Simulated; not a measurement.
## Simulated STM of Ni monolayer on Al(100), started antiferromagnetic

Wanted: filled- and empty-state images of Ni monolayer on Al(100), started antiferromagnetic.

Calculated with an electronic-structure code; plane-wave DFT, PBE, built-in PAW, in the first sound run; inputs show where later runs differ.

## (1) The structure

The cell holds 10 atoms: 8 Al and 2 Ni. Cell: a = 4.050 Å, b = 4.050 Å, c = 25.100 Å, α = 90.0°, β = 90.0°, γ = 90.0°. Vacuum lies along c.

## (2) Relaxation

The structure is relaxed first, because levels and dipoles at a surface follow the positions of the outer atoms.

File input.yaml:

```yaml
crystal:
  lattice:
    - [4.05, 0.0, 0.0]
    - [0.0, 4.05, 0.0]
    - [0.0, 0.0, 25.1]
  atoms:
    - { symbol: Al, position: [0.0, 0.0, 0.3386454183] }
    - { symbol: Al, position: [0.5, 0.5, 0.3386454183] }
    - { symbol: Al, position: [0.0, 0.5, 0.4193227092] }
    - { symbol: Al, position: [0.5, 0.0, 0.4193227092] }
    - { symbol: Al, position: [0.0, 0.0, 0.5] }
    - { symbol: Al, position: [0.5, 0.5, 0.5] }
    - { symbol: Al, position: [0.0, 0.5, 0.5806772908] }
    - { symbol: Al, position: [0.5, 0.0, 0.5806772908] }
    - { symbol: Ni, position: [0.0, 0.0, 0.6613545817], spin: 3.0 }
    - { symbol: Ni, position: [0.5, 0.5, 0.6613545817], spin: -3.0 }
magnetization:
  spin_polarized: true
kpoints:
  mp_grid: { grid: [7, 7, 1] }
hamiltonian:
  xc: pbe
scf:
  occupations: { method: fermi_dirac, width: 0.1 }
  convergence: { dr2_threshold: 1.0e-08 }
efield:
  axis: 3
  dipole_correction: true
  ramp_position: 0.97
  ramp_width: 0.06
relax:
  f_tol: 0.015
  max_steps: 90
  constraints: [{ sites: [0, 1, 2, 3] }]
output:
  write_potential: true
  write_density: true
  volumetric_format: npy
```

Launch:

```console
$ dft run input.yaml --threads 2 --pin off --max-ram 3072MiB --backend cpu --events-out ev --progress --plain --runs-dir out
```

Numbers of over 12 decimals in the logs are rounded to 6 here.

The program printed:

```text
Warning: where an SCF of this run starts from atoms to list the orders of its open shells, Ni (site 8, from 0) starts with 2.00 μB on its 3d shell, in the place of the 3.00 μB that the deck gives it: its open shells can hold no more by Hund's first rule. To start from spheres of the given moment, type scf.initial_density.shell_occupations: []
Warning: where an SCF of this run starts from atoms to list the orders of its open shells, Ni (site 9, from 0) starts with -2.00 μB on its 3d shell, in the place of the -3.00 μB that the deck gives it: its open shells can hold no more by Hund's first rule. To start from spheres of the given moment, type scf.initial_density.shell_occupations: []
Engine: dft, aarch64-unknown-linux-gnu
Pseudopotentials: kind: paw
Pseudopotential: Al, paw, valence charge 3, recommended cutoff 420 eV (normal), Al.paw
Pseudopotential: Ni, paw, valence charge 18, recommended cutoff 420 eV (normal), Ni.paw
Functional definition: PBE
  parameter kappa = 0.804
  parameter beta = 0.066725
  exchange = pbe_x(kappa = kappa, mu = beta*pi^2/3)
  correlation = pbe_c(beta = beta)
Crystal: 10 atoms, lattice volume = 411.703 Å³
Basis set: ecut = 420 eV, 8099 PW (Γ), exchange–correlation on 60×60×360 points (8 copies of the dense FFT grid, shifted against one another)
Bands: 43, of which v1, the nominal top of the filled ones, is band 30 counted from 1 (29 counted from 0)
Symmetry: 8 space group operations
k-points: 10 of 49
Non-local potential: Al, projectors of the file, l = 0: 2, l = 1: 2, l = 2: 1
Non-local potential: Ni, projectors of the file, l = 0: 3, l = 1: 2, l = 2: 3, l = 3: 1
PAW form: soft (Blöchl's): semilocal exchange-correlation on the pseudo side does not see the compensation charge
PAW one-centre angular grid: Al, 110 points (default); XC on 64 Gauss nodes
PAW one-centre angular grid: Ni, 590 points (default); XC on 64 Gauss nodes
Initial density: superposition of atomic densities (neutral atoms: chi_scale 0, normalization atom)
Starting moments: Σ|m| = 6 μB on 2 of 10 sites
Initial wavefunctions: pseudopotential atomic-orbital guess
Functional: x = pbe(κ = 0.804, μ = 0.219515), c = pbe(β = 0.066725)
SCF iter   1: F=—  HF=-15974.207645 eV  |F-HF|=—  |Δ(HF+E_count)|=         —  Δρ=2.00e-2 (↑2.00e-2 ↓2.00e-2)  dr2=1.24e1  dr2_m=1.07e0  M=0.000 μB ∫|m|=3.007 μB  β_m=0.30  ethr=3.10e-3  p=-0.000 e·Å  D=-5.98e-8 V/Å  ΔV_dip=0.00 eV  dr2_dipole=5.61e-2  V_vac-E_F(+/−)=6.51/6.51 eV  ⟨swp⟩=9.4  Hψ=4521  notcnv=0  defer=8
Mixer restart at iter 1: flushing history
efield: sawtooth ramp at fractional position 0.9700 (set: `efield.ramp_position`, or a place that a band, a saddle search or an elastic batch's reference lends), width 0.0600; the density the first Hamiltonian is built on has a dipole p = -0.000 e·Å; the dipole correction subtracts the counter field D = -5.98e-8 V/Å, which shifts the + side's vacuum level by +0.00 eV against the − side's; the planar-averaged density in the ramp window peaks in size at 7.7e-6 e/Å³
preconditioner: auto → LDOS  [metal: Δε(μ)=0.026 eV  Ē_g=5.773 eV  σ=0.100 eV  W_gap=0.07  n_scr=50 (ndim 8)  ℏωp=12.1 eV  f_vac=0.501  D(μ)=10.26/eV (n_scr^D=60)]
spin=Collinear: LDOS preconditioning applied to the charge; magnetization (m = ρ↑ − ρ↓) channel mixes plain (no charge-response kernel on spin).
SCF iter   2: F=—  HF=-15974.453585 eV  |F-HF|=—  |Δ(HF+E_count)|=   2.46e-1  Δρ=1.66e-2 (↑1.66e-2 ↓1.66e-2)  dr2=4.33e0  dr2_m=9.02e-1  M=-0.000 μB ∫|m|=2.843 μB  β_m=0.62  ethr=3.10e-3  p=0.002 e·Å  D=1.06e-3 V/Å  ΔV_dip=-0.03 eV  dr2_dipole=2.44e-2  V_vac-E_F(+/−)=5.74/5.77 eV  ⟨swp⟩=3.0  Hψ=1656  notcnv=0  defer=18
density mixer auto → msr1: a metal under ldos (density of states about μ 1.79 of a free-electron gas's, 50 screened modes)
SCF iter   3: F=—  HF=-15975.576563 eV  |F-HF|=—  |Δ(HF+E_count)|=    1.12e0  Δρ=1.53e-2 (↑1.52e-2 ↓1.53e-2)  dr2=7.55e-1  dr2_m=6.23e-1  M=-0.001 μB ∫|m|=2.090 μB  β_m=0.81  ethr=3.10e-3  p=-0.031 e·Å  D=-1.37e-2 V/Å  ΔV_dip=0.34 eV  dr2_dipole=1.58e-2  V_vac-E_F(+/−)=4.72/4.37 eV  ⟨swp⟩=3.6  Hψ=1539  notcnv=0  defer=18
SCF iter   4: F=—  HF=-15976.021481 eV  |F-HF|=—  |Δ(HF+E_count)|=   4.45e-1  Δρ=8.63e-3 (↑8.58e-3 ↓8.63e-3)  dr2=2.56e-1  dr2_m=2.21e-1  M=-0.000 μB ∫|m|=1.810 μB  β_m=0.90  ethr=1.26e-3  p=-0.019 e·Å  D=-8.52e-3 V/Å  ΔV_dip=0.21 eV  dr2_dipole=6.17e-2  V_vac-E_F(+/−)=4.54/4.32 eV  ⟨swp⟩=2.4  Hψ=1824  notcnv=0  defer=24
SCF iter   5: F=—  HF=-15976.197642 eV  |F-HF|=—  |Δ(HF+E_count)|=         —  Δρ=1.21e-2 (↑1.21e-2 ↓1.18e-2)  dr2=3.34e-1  dr2_m=5.12e-1  M=0.001 μB ∫|m|=0.787 μB  β_m=0.90  ethr=4.27e-4  p=-0.024 e·Å  D=-1.05e-2 V/Å  ΔV_dip=0.26 eV  dr2_dipole=1.02e-1  V_vac-E_F(+/−)=4.62/4.36 eV  ⟨swp⟩=2.6  Hψ=1464  notcnv=0  defer=24
SCF iter   6: F=—  HF=-15976.192001 eV  |F-HF|=—  |Δ(HF+E_count)|=   5.64e-3  Δρ=4.16e-3 (↑4.07e-3 ↓4.16e-3)  dr2=1.16e-1  dr2_m=4.31e-2  M=-0.002 μB ∫|m|=0.211 μB  β_m=0.84  ethr=4.27e-4  p=-0.037 e·Å  D=-1.62e-2 V/Å  ΔV_dip=0.41 eV  dr2_dipole=3.83e-6  V_vac-E_F(+/−)=4.76/4.35 eV  ⟨swp⟩=2.8  Hψ=1464  notcnv=0  defer=22
SCF iter   7: F=—  HF=-15976.173205 eV  |F-HF|=—  |Δ(HF+E_count)|=   1.88e-2  Δρ=7.13e-4 (↑7.13e-4 ↓6.78e-4)  dr2=4.29e-2  dr2_m=3.24e-4  M=-0.001 μB ∫|m|=0.036 μB  β_m=0.85  ethr=1.94e-4  p=-0.038 e·Å  D=-1.68e-2 V/Å  ΔV_dip=0.42 eV  dr2_dipole=7.51e-3  V_vac-E_F(+/−)=4.75/4.32 eV  ⟨swp⟩=2.0  Hψ=1434  notcnv=0  defer=22
SCF iter   8: F=—  HF=-15976.176471 eV  |F-HF|=—  |Δ(HF+E_count)|=   3.27e-3  Δρ=2.15e-4 (↑1.86e-4 ↓2.15e-4)  dr2=5.78e-3  dr2_m=1.25e-5  M=-0.001 μB ∫|m|=0.022 μB  β_m=0.85  ethr=7.15e-5  p=-0.032 e·Å  D=-1.41e-2 V/Å  ΔV_dip=0.35 eV  dr2_dipole=7.83e-4  V_vac-E_F(+/−)=4.63/4.28 eV  ⟨swp⟩=1.9  Hψ=1070  notcnv=0  defer=22
SCF iter   9: F=—  HF=-15976.176600 eV  |F-HF|=—  |Δ(HF+E_count)|=   1.28e-4  Δρ=2.11e-4 (↑2.11e-4 ↓7.20e-5)  dr2=2.52e-4  dr2_m=4.88e-5  M=-0.001 μB ∫|m|=0.021 μB  β_m=0.84  ethr=9.64e-6  p=-0.031 e·Å  D=-1.38e-2 V/Å  ΔV_dip=0.35 eV  dr2_dipole=6.12e-7  V_vac-E_F(+/−)=4.60/4.25 eV  ⟨swp⟩=1.8  Hψ=1172  notcnv=0  defer=22
SCF iter  10: F=—  HF=-15976.176608 eV  |F-HF|=—  |Δ(HF+E_count)|=   8.80e-6  Δρ=1.78e-4 (↑5.81e-5 ↓1.78e-4)  dr2=1.27e-4  dr2_m=4.72e-5  M=-0.001 μB ∫|m|=0.014 μB  β_m=0.81  ethr=4.20e-7  p=-0.031 e·Å  D=-1.38e-2 V/Å  ΔV_dip=0.35 eV  dr2_dipole=7.03e-6  V_vac-E_F(+/−)=4.60/4.26 eV  ⟨swp⟩=2.1  Hψ=1269  notcnv=0  defer=22
[...]
SCF iter   5: F=—  HF=-15977.957279 eV  |F-HF|=—  |Δ(HF+E_count)|=   6.64e-6  Δρ=2.23e-5 (↑2.23e-5 ↓2.21e-5)  dr2=2.49e-6  dr2_m=1.70e-6  M=-0.000 μB ∫|m|=0.002 μB  β_m=0.75  ethr=5.43e-8  p=-0.001 e·Å  D=-5.63e-4 V/Å  ΔV_dip=0.01 eV  dr2_dipole=1.35e-6  V_vac-E_F(+/−)=4.27/4.26 eV  ⟨swp⟩=2.2  Hψ=1276  notcnv=0  defer=26
SCF iter   6: F=—  HF=-15977.957281 eV  |F-HF|=—  |Δ(HF+E_count)|=   1.91e-6  Δρ=8.78e-6 (↑7.32e-6 ↓8.78e-6)  dr2=2.71e-7  dr2_m=2.18e-7  M=0.000 μB ∫|m|=0.001 μB  β_m=0.84  ethr=4.15e-9  p=-0.001 e·Å  D=-5.08e-4 V/Å  ΔV_dip=0.01 eV  dr2_dipole=4.32e-8  V_vac-E_F(+/−)=4.27/4.26 eV  ⟨swp⟩=2.5  Hψ=1516  notcnv=0  defer=26
SCF iter   7: F=—  HF=-15977.957281 eV  |F-HF|=—  |Δ(HF+E_count)|=   2.06e-7  Δρ=3.95e-6 (↑3.95e-6 ↓2.41e-6)  dr2=6.13e-8  dr2_m=2.97e-8  M=0.000 μB ∫|m|=0.000 μB  β_m=0.92  ethr=4.51e-10  p=-0.001 e·Å  D=-5.00e-4 V/Å  ΔV_dip=0.01 eV  dr2_dipole=2.03e-8  V_vac-E_F(+/−)=4.27/4.26 eV  ⟨swp⟩=2.5  Hψ=1496  notcnv=0  defer=26
SCF iter   8: F=—  HF=-15977.957281 eV  |F-HF|=—  |Δ(HF+E_count)|=   1.75e-8  Δρ=2.92e-6 (↑2.00e-6 ↓2.92e-6)  dr2=5.92e-8  dr2_m=1.17e-9  M=0.000 μB ∫|m|=0.000 μB  β_m=0.71  ethr=1.02e-10  p=-0.001 e·Å  D=-5.01e-4 V/Å  ΔV_dip=0.01 eV  dr2_dipole=2.15e-10  V_vac-E_F(+/−)=4.27/4.26 eV  ⟨swp⟩=2.5  Hψ=1550  notcnv=0  defer=26
SCF iter   9: F=—  HF=-15977.957281 eV  |F-HF|=—  |Δ(HF+E_count)|=   1.56e-8  Δρ=5.51e-7 (↑5.51e-7 ↓4.33e-7)  dr2=3.36e-9  dr2_m=1.54e-10  M=-0.000 μB ∫|m|=0.000 μB  β_m=0.65  ethr=9.86e-11  p=-0.001 e·Å  D=-5.01e-4 V/Å  ΔV_dip=0.01 eV  dr2_dipole=4.18e-10  V_vac-E_F(+/−)=4.27/4.26 eV  ⟨swp⟩=2.1  Hψ=1172  notcnv=0  defer=26
iter 10 did not close the SCF: its close was put off for a magnetic moment that had not settled (scf_convergence_deferred on its scf_iter line)
SCF iter  10: F=-15977.957281 eV  HF=-15977.957281 eV  |F-HF|=4.04e-9  |Δ(HF+E_count)|=  7.28e-12  Δρ=4.32e-7 (↑4.05e-7 ↓4.32e-7)  dr2=4.86e-9  dr2_m=8.23e-11  M=0.000 μB ∫|m|=0.000 μB  β_m=0.83  ethr=5.61e-12  p=-0.001 e·Å  D=-5.01e-4 V/Å  ΔV_dip=0.01 eV  dr2_dipole=1.48e-9  V_vac-E_F(+/−)=4.27/4.26 eV  ⟨swp⟩=6.1  Hψ=5046  notcnv=0
SCF iter  11: F=-15977.957281 eV  HF=-15977.957281 eV  |F-HF|=7.42e-10  |Δ(HF+E_count)|=   1.83e-9  Δρ=1.36e-7 (↑1.36e-7 ↓1.33e-7)  dr2=7.63e-10  dr2_m=1.96e-12  M=-0.000 μB ∫|m|=0.000 μB  ethr=5.61e-12  p=-0.001 e·Å  D=-5.01e-4 V/Å  ΔV_dip=0.01 eV  dr2_dipole=2.43e-10  V_vac-E_F(+/−)=4.27/4.26 eV  ⟨swp⟩=6.3  Hψ=4429  notcnv=0
the starting moments were not kept: the SCF closed with an absolute magnetisation of 3.5e-6 μB, where they sum to 6 μB in size (2 sites). That is at most 0.1 of that sum. Measured as dr2_m measures the in/out step, that magnetisation stands 5.3e-13 eV from none, at or under the dr2_threshold of 1.0e-8 eV: it is no larger than a step whose dr2_m would equal this threshold.
SCF 6 converged in 11 iterations: F = -15977.957281 eV  dr2 = 7.63e-10
relax step   6: F+E_penalty+E_count = -15977.95728149 eV  Δ(F+E_penalty+E_count) = -8.522e-4 eV  max|allowed force component| = 1.464e-3 eV/Å  Δτ_max = 0.0155 Å  (11 SCF iters, accepted)
NSCF: frozen V_eff on 10 k-points
the band table was solved once a step of the walk had ended and its energy, with any forces and stress, was formed, with the checks that follow a solve (5124 applications of the Hamiltonian). They found nothing against the state; the energy, forces and stress were not computed again (output.eigenvalues in the input reference)
WARN: The input density's exchange-correlation potential varies sharply where the density is thin. Do not read a vacuum level from v_tot or v_xc, or from such a field of the output density. On a cell that repeats whose density bears no net charge and no dipole along the vacuum's axis use v_es (v_loc + v_h of the components); under efield.dipole_correction with no amplitude use v_es + v_field, which holds any external [...]
SCF converged after 11 iterations
Magnetization: -0.0000 μB (30.0000 up, 30.0000 down)
Absolute magnetization: 0.0000 μB (∫|ρ↑−ρ↓|, with the PAW one-centre terms)
Spin contamination: 0.0000 ħ² per cell (⟨S²⟩ above its minimum at these occupations)
Per-site moments (μB) at R_I (Å): [(4.6275842454357556e-7, 1.181310), (-4.622350403849307e-7, 1.181310), (5.24388944023741e-10, 1.181310), (5.243890279113868e-10, 1.181310), (2.074712070777757e-7, 1.181310), (-2.072201710726776e-7, 1.181310), (-8.087491030015713e-11, 0.989218), (-8.087498876692867e-11, 0.989218), (-1.7065460444512514e-7, 0.989218), (1.5445099209873327e-7, 0.989218)]
Free energy (F): -15977.957281 eV
Harris-Foulkes:  -15977.957281 eV  (|F-HF|=7.42e-10)
Internal energy: -15977.804789 eV  (E = F + TS)
E sigma→0 (E₀):  -15977.881035 eV
Entropy (-TS):   -0.152493 eV (-15.249 meV/atom)
Fermi energy:    0.853165 eV
Dipole field:    D = -0.000516 V/Å  (p = -0.001174 e·Å, saw-weighted, corrected)
Work function:   Φ+ = 4.2711 eV   Φ− = 4.2581 eV
Levels:          The Fermi level and band energies are counted from a zero that moves with the ramp; work functions are not
--- Per-component energies (eV) ---
  E_band       = -1255.250008
  E_kinetic    = 746.512461
  E_local      = -48694.891590  (includes V_loc(G=0)·N_el)
  E_nonlocal   = 1367.736945
  E_hartree    = 23436.454609
  E_xc         = -481.591377
  E_vxc        = -442.221757  (∫ρ·V_xc dr)
  E_paw        = -7011.705628  (= ΣΔE_a)
  E_vpaw       = -1105.342207  (= ΣTr[D̂ρ^β])
  E_aug_tail   = 0.000950  (compensation charges beyond the density's cutoff)
  E_efield     = 0.000000  (sawtooth field / dipole correction)
  E_vefield    = 0.051785  (∫n·V_field dr)
  E_ewald      = 14659.678842
  E_smearing   = -0.152493  (= −TS)
  E_closure    = -0.000000  (closes the sum)
  Σ components = -15977.957281   (vs F -15977.957281, Δ=0.00e0)
--- Forces (eV/Å), atoms counted from 1 ---
  atom   1  Al     0.00000000     0.00000000    -0.13439716
  atom   2  Al     0.00000000     0.00000000    -0.13439725
  atom   3  Al     0.00000000     0.00000000     0.13258220
  atom   4  Al     0.00000000     0.00000000     0.13258220
  atom   5  Al    -0.00000000     0.00000000     0.00146404
  atom   6  Al     0.00000000     0.00000000     0.00146418
  atom   7  Al     0.00000000     0.00000000     0.00069784
  atom   8  Al     0.00000000     0.00000000     0.00069784
  atom   9  Ni     0.00000000     0.00000000    -0.00034013
  atom  10  Ni     0.00000000     0.00000000    -0.00032903
  max |Σ_I F_I| component: 2.47e-5 eV/Å
--- Band table (eV; the first three rows and the last of 20) ---
  k-point 0 ↑: bands = [... 26 lower, 0.1519, 0.1519, 0.4299, 0.8082, 1.3092, 1.3328, 1.6233, 1.6233, ... 9 higher]
  k-point 1 ↑: bands = [... 26 lower, 0.1587, 0.3639, 0.5248, 1.0602, 1.4298, 1.8761, 1.9194, 2.1414, ... 9 higher]
  k-point 2 ↑: bands = [... 26 lower, -0.1556, 0.2303, 0.7547, 0.7598, 1.6879, 1.9932, 2.4595, 2.4776, ... 9 higher]
  k-point 9 ↓: bands = [... 26 lower, -0.3974, -0.2282, -0.1881, 0.0104, 0.1639, 0.3868, 0.9851, 1.0611, ... 9 higher]
--- Relaxed structure (6 steps of the walk, 6 accepted, 0 SCFs on fresh bases) ---
  F+E_penalty+E_count = -15977.95728149 eV   max|allowed force component| = 1.464e-3 eV/Å
  atoms:
    - { symbol: Al, position: [0.0, 0.0, 0.3386454183] }
    - { symbol: Al, position: [0.5, 0.5, 0.3386454183] }
    - { symbol: Al, position: [0.0, 0.5, 0.419323] }
    - { symbol: Al, position: [0.5, 0.0, 0.419323] }
    - { symbol: Al, position: [0, 0.0, 0.502326] }
    - { symbol: Al, position: [0.5, 0.5, 0.502326] }
    - { symbol: Al, position: [0, 0.5, 0.585551] }
    - { symbol: Al, position: [0.5, 0.0, 0.585551] }
    - { symbol: Ni, position: [0, 0.0, 0.636732] }
    - { symbol: Ni, position: [0.5, 0.5, 0.636732] }
```

The job ended after 5.8 min (2 threads of Arm Neoverse N1, shared host; peak memory 0.76 GiB; 11 min of CPU time).

The steps of the relaxation:

| step | energy less that of the first step (eV) | largest force component (eV/Å) |
| --- | --- | --- |
| 1 | 0.0000 | 1.7877 |
| 2 | -1.1515 | 1.4231 |
| 3 | -1.7175 | 0.3414 |
| 4 | -1.7766 | 0.1050 |
| 5 | -1.7798 | 0.0572 |
| 6 | -1.7807 | 0.0015 |

The run keeps the 8 symmetry operations that it works with, so distortions that break them were not tested.

The atoms that moved most (Å):

| atom | dx | dy | dz | length |
| --- | --- | --- | --- | --- |
| Ni10 | 0.000 | 0.000 | -0.618 | 0.618 |
| Ni9 | 0.000 | 0.000 | -0.618 | 0.618 |
| Al7 | 0.000 | 0.000 | 0.122 | 0.122 |
| Al8 | 0.000 | 0.000 | 0.122 | 0.122 |
| Al6 | 0.000 | 0.000 | 0.058 | 0.058 |
| Al5 | 0.000 | 0.000 | 0.058 | 0.058 |

This step gave:

```
energy at zero smearing   : -15977.8810 eV
work function, upper face : 4.271 eV
dipole along the normal   : -0.001174 e·Å
```

The relaxation took 6 steps and lowered the energy by 1.8 eV; the largest force on the free atoms ends at 0.0015 eV/Å.

The work function of the upper face is 4.27 eV.

(Continued in part 2 of 4.)

[Logs are printed without paths, hosts, clocks, repeated set-up lines and the standing remarks that a program may print on its own settings, such as how far it seeks lower states.]

[Hosts, paths, dates, database ids (printed as entryN), source tags and the programs' standing remarks are cut or masked in the printed files.]
